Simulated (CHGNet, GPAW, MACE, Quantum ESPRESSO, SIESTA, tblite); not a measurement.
# Random wurtzite alloy of AlN and GaN (72 atoms): one structure in several programs

Wanted: errors of other methods on random wurtzite alloy of AlN and GaN (72 atoms). A plane-wave run serves as the reference.

Method: Kohn-Sham DFT, PBE, SSSP efficiency 1.3.0 pseudopotentials, plane waves, in Quantum ESPRESSO 7.5.

### Step 1. Starting point

The cell holds 72 atoms: 27 Ga, 36 N and 9 Al. Its edges and angles: a = 9.509 Å, b = 9.509 Å, c = 10.268 Å, α = 90.0°, β = 90.0°, γ = 120.0°. It derives from AlN (wurtzite), repeated 3×3×2. Wurtzite AlN, 3 x 3 x 2 conventional cells, 27 of 36 Al sites given to Ga at random (x = 0.750), lattice by Vegard's rule (a = 3.17 Å, c = 5.134 Å); not relaxed, displaced by a Gaussian of 0.02 Å. Then every atom was moved at random, 0.05 Å r.m.s. a Cartesian component.

### Step 2. Reference: Quantum ESPRESSO, plane waves

pw.in

```
&control
  calculation = 'scf'
  pseudo_dir = './pseudo'
  outdir = './tmp'
  disk_io = 'none'
  tprnfor = .true.
  tstress = .true.
/
&system
  ibrav = 0
  nat = 72
  ntyp = 3
  ecutwfc = 70
  ecutrho = 560
  nosym = .true.
  occupations = 'smearing'
  smearing = 'fd'
  degauss = 0.003675
/
&electrons
  conv_thr = 3.6e-07
  electron_maxstep = 100
  mixing_beta = 0.4
  mixing_mode = 'plain'
  diagonalization = 'david'
/
ATOMIC_SPECIES
Ga 69.723 Ga.upf
N 14.007 N.upf
Al 26.982 Al.upf
CELL_PARAMETERS angstrom
9.50940 0.00000 0.00000
-4.75470 8.23538 0.00000
0.00000 0.00000 10.26840
ATOMIC_POSITIONS crystal
Ga 0.00387 0.01113 0.99756
N 0.11339 0.22554 0.06464
Al 0.10446 0.22089 0.25133
N 0.00671 0.00137 0.29907
Ga 0.00715 0.00949 0.50081
N 0.10153 0.21298 0.55485
Al 0.10896 0.22699 0.74742
N 0.00138 0.99751 0.80118
Ga 0.99192 0.32810 0.00569
N 0.09541 0.53621 0.05955
Ga 0.11303 0.56111 0.24692
N 0.99613 0.32371 0.30572
[... 56 atom lines left out ...]
Ga 0.68055 0.67025 0.50645
N 0.78058 0.89283 0.55475
Ga 0.77060 0.88069 0.74494
N 0.65835 0.66238 0.81043
K_POINTS gamma
```

The run is started by

```sh
$ OMP_NUM_THREADS=1 pw.x -in pw.in > output.txt
```

Log:

```text
Program PWSCF
     gamma-point specific algorithms are used
     sticks:   dense  smooth     PW     G-vecs:    dense   smooth      PW
     Sum       12451    6217   1555              1214365   429367   53649
     bravais-lattice index     =            0
     lattice parameter (alat)  =      17.9702  a.u.
     unit-cell volume          =    5426.7041 (a.u.)^3
     number of atoms/cell      =           72
     number of atomic types    =            3
     number of electrons       =       558.00
     number of Kohn-Sham states=          335
     kinetic-energy cutoff     =      70.0000  Ry
     charge density cutoff     =     560.0000  Ry
     scf convergence threshold =      3.6E-07
     mixing beta               =       0.4000
[... lines left out ...]
     number of k points=     1  Fermi-Dirac smearing, width (Ry)=  0.0037
[... lines left out ...]
     total energy              =   -8580.13076825 Ry
[... lines left out ...]
     total energy              =   -8586.37524455 Ry
[... lines left out ...]
     total energy              =   -8589.12183186 Ry
[... lines left out ...]
     c_bands:  1 eigenvalues not converged
[... lines left out ...]
     total energy              =   -8589.11085398 Ry
[... lines left out ...]
     total energy              =   -8589.11085450 Ry
[... lines left out ...]
    -6.0580  -6.0018  -5.9651  -5.9174  -5.9068  -5.8719  -5.8296  -5.8166
    -5.7474  -5.6986  -5.6710  -5.6426  -5.5969  -5.5514  -5.4770  -5.4493
[...]
15.8311  15.9339  15.9576  16.0578  16.1503  16.2026  16.2302  16.4118
    16.5615  16.6061  16.6548  16.7417  16.8293  16.9138  16.9484  17.0210
    17.0788  17.1152  17.2915  17.3445  17.3815  17.4430  17.4855
     the Fermi energy is    10.4456 ev
!    total energy              =   -8589.11085453 Ry
     estimated scf accuracy    <       0.00000013 Ry
     smearing contrib. (-TS)   =      -0.00000000 Ry
     internal energy E=F+TS    =   -8589.11085453 Ry
     The total energy is F=E-TS. E is the sum of the following terms:
     one-electron contribution =   -2967.76920182 Ry
     hartree contribution      =    2064.22314952 Ry
     xc contribution           =   -1262.04359550 Ry
     ewald contribution        =   -3084.83293490 Ry
     one-center paw contrib.   =   -3338.68827183 Ry
     convergence has been achieved in  18 iterations
     Forces acting on atoms (cartesian axes, Ry/au):
     atom    1 type  1   force =     0.01697368   -0.03006288   -0.02213252
     atom    2 type  2   force =     0.00413739    0.01860870    0.01509974
     atom    3 type  3   force =     0.05511498    0.00440433   -0.02522349
[...]
atom   71 type  1   force =     0.02597770    0.03436966    0.01262136
     atom   72 type  2   force =     0.02757692    0.00688391   -0.00106197
     Total force =     0.831646     Total SCF correction =     0.000210
     Computing stress (Cartesian axis) and pressure
          total   stress  (Ry/bohr**3)                   (kbar)     P=       80.54
   0.00063481  -0.00012775  -0.00005448           93.38      -18.79       -8.02
  -0.00012775   0.00065352  -0.00001415          -18.79       96.14       -2.08
  -0.00005448  -0.00001415   0.00035415           -8.02       -2.08       52.10
     Message from routine punch:
     Nothing written, as per user request (disk_io='none')
```

Elapsed: 28 min, on 1 thread of Intel Xeon Platinum 8488C (Sapphire Rapids), shared host; peak memory 3.2 GiB.

Banners, paths, timers and routine set-up lines are dropped from the logs unmarked, and long logs keep their key lines alone; longer cuts are marked.

Numbers from this run:

```
r.m.s. force component                           : 1.455 eV/Å
longest force                                    : 5.461 eV/Å
pressure                                         : 8.054 GPa
gap (highest filled to lowest empty level) : 2.236 eV
```

### Step 3. The ladder

The programs:
- CHGNet: machine-learned potential, published weights.
- GPAW 26.7.0: PAW with atomic orbitals (LCAO), plane waves or a real-space grid of spacing h.
- MACE: machine-learned potential, published weights.
- SIESTA 5.4.2: numerical atomic orbitals, whose automatically made sets are far from complete, with PseudoDojo norm-conserving potentials that we converted to its format (checked against plane waves on the same files for H, C, O, Si, Ge and Ca alone); labels give functional, basis size, energy shift and mesh cutoff.
- tblite 0.8.0: extended tight binding, driven from Python.

All use the same cell and atoms; the electronic-structure runs use the same k-mesh, and an electronic temperature of 580 K (0.05 eV) where levels are smeared.

Differences are against the plane-wave reference, forces as r.m.s. over components; share is that over the reference's r.m.s. force, slope the least-squares factor from reference forces to these. Total energies of different programs have different zeros and aren't compared.

```csv
run,"Δ force, r.m.s. (meV/Å)",share (%),slope,Δ pressure (GPa),Δ gap (eV),cores,CPU time,memory (GiB)
reference,-,-,-,-,-,1,28 min,3.2
CHGNet r2SCAN potential,535,36.7,0.640,-6.95,-,1,-,-
"GPAW PBE, LCAO dzp, h 0.18 Å",545,37.4,1.329,-,-0.0212,1,-,-
"GPAW PBE, LCAO dzp, h 0.18 Å, other mixer settings",545,37.5,1.329,-,-0.0213,2,-,-
"GPAW PBE, LCAO sz(dzp), h 0.18 Å (coarse)",733,50.4,1.468,-,0.0559,1,-,-
"GPAW RPBE, LCAO dzp, h 0.18 Å",573,39.4,1.347,-,-0.0019,1,-,-
MACE MP-0b3 medium potential,309,21.2,0.797,-1.57,-,1,-,-
MACE MPA-0 medium potential,118,8.08,0.942,-1.18,-,1,-,-
"SIESTA PBE, DZP, shift 0.01 Ry, mesh 500 Ry",72.1,4.96,1.040,2.75,0.0463,2,-,-
tblite GFN1-xTB,378,26.0,0.818,12.8,-,1,-,-
```

Rows marked coarse were listed beforehand as settings not expected to be converged; some can still land near the reference.

CPU time is summed over cores on a shared host, where runs went side by side, so it is rough.

Runs without a result: GPAW PBE, LCAO szp(dzp), h 0.18 Å (cut off at its time limit).

Within one program, basis, potentials and functional, energies share a zero. Each run against its twin at the usual cutoff or grid and solver:

```csv
run,twin,Δ energy (meV/atom),"Δ force, r.m.s. (meV/Å)"
"GPAW PBE, LCAO dzp, h 0.18 Å, other mixer settings","LCAO dzp, h 0.18 Å",0,1.75
```

### Step 4. Outcome

- reference r.m.s. force component: 1.45 eV/Å
- nearest in forces: SIESTA PBE, DZP, shift 0.01 Ry, mesh 500 Ry, 5.0 %
- farthest in forces: GPAW PBE, LCAO sz(dzp), h 0.18 Å (coarse), 50 %

In words: The PBE runs in local orbitals, coarse settings apart, differ by 5.0 % (SIESTA PBE, DZP, shift 0.01 Ry, mesh 500 Ry) to 37 % (GPAW PBE, LCAO dzp, h 0.18 Å, other mixer settings); basis, grid and potentials can all enter. Tight binding differs by 26 % (tblite GFN1-xTB); it is another model, with fitted parameters of its own, and the xTB methods hold dispersion. Machine-learned potentials differ by 8.1 % (MACE MPA-0 medium potential) to 37 % (CHGNet r2SCAN potential); they were trained on other programs' data, some at another functional. Among those trained on PBE data the slope goes as low as 0.80, which softening far from their training structures can give, though the reference's k-sampling is untested too. Rows with another functional or a dispersion term differ by 39 % (GPAW RPBE, LCAO dzp, h 0.18 Å), which mixes the change of model with differences of basis and potentials. Runs with settings chosen to be coarse differ by 50 % (GPAW PBE, LCAO sz(dzp), h 0.18 Å), their programs' other errors included. Of the electronic-structure runs, SIESTA PBE, DZP, shift 0.01 Ry, mesh 500 Ry comes nearest, at 5.0 %; its pressure misses by +2.7 GPa. GPAW PBE, LCAO sz(dzp), h 0.18 Å stiffens the forces by a factor of 1.47 while following their directions (correlation 0.992); the slopes of the 4 GPAW runs lie between 1.33 and 1.47. At the same functional, gaps differ from the reference's 2.24 eV by between -0.02 and +0.06 eV. These are spacings on the run's k-points, which needn't hold the band edges. In pressure, SIESTA PBE, DZP, shift 0.01 Ry, mesh 500 Ry misses by +2.7 GPa, at the same functional. In the reference: filled and empty levels are parted by 2.24 eV on the run's k-points; the mesh holds the band edges only if they fold onto it, so the gap at this level can be narrower or closed, while semilocal functionals tend to narrow gaps against experiment. Periodic xTB results under one method name differ between programs and library versions. The potentials hold different valence shells: 558 electrons in the reference, 288 in GPAW; this bears on differences. GPAW's setups keep the filled d shell of Ga in the core. The reference's pressure holds the uncorrected Pulay stress of its 70 Ry basis, so small pressure differences, and their order, may be the reference's own error. GPAW's Ga setup keeps the 3d shell in the core. Machine-learned potentials mimic data converged in k, so the reference's own k-point error enters their differences. The reference's stress is far from hydrostatic: its diagonal is 9.3, 9.6, 5.2 GPa, compression counted positive. The host structure and its lattice constant were typed by rule, without a check against the phase diagram. The reference's pressure of 8.1 GPa belongs to a cell and atoms that aren't relaxed at this level. The electronic-structure runs sample only Γ, in a cell whose shortest periodic width is 8 Å.

[Also dropped from logs without a mark: logging warnings of Python, and SIESTA's first energy breakdown and zero terms.]

[Logs are printed without paths, hosts, clocks, repeated set-up lines and the standing remarks that a program may print on its own settings, such as how far it seeks lower states.]

[Hosts, paths, dates, database ids (printed as entryN), source tags and the programs' standing remarks are cut or masked in the printed files.]
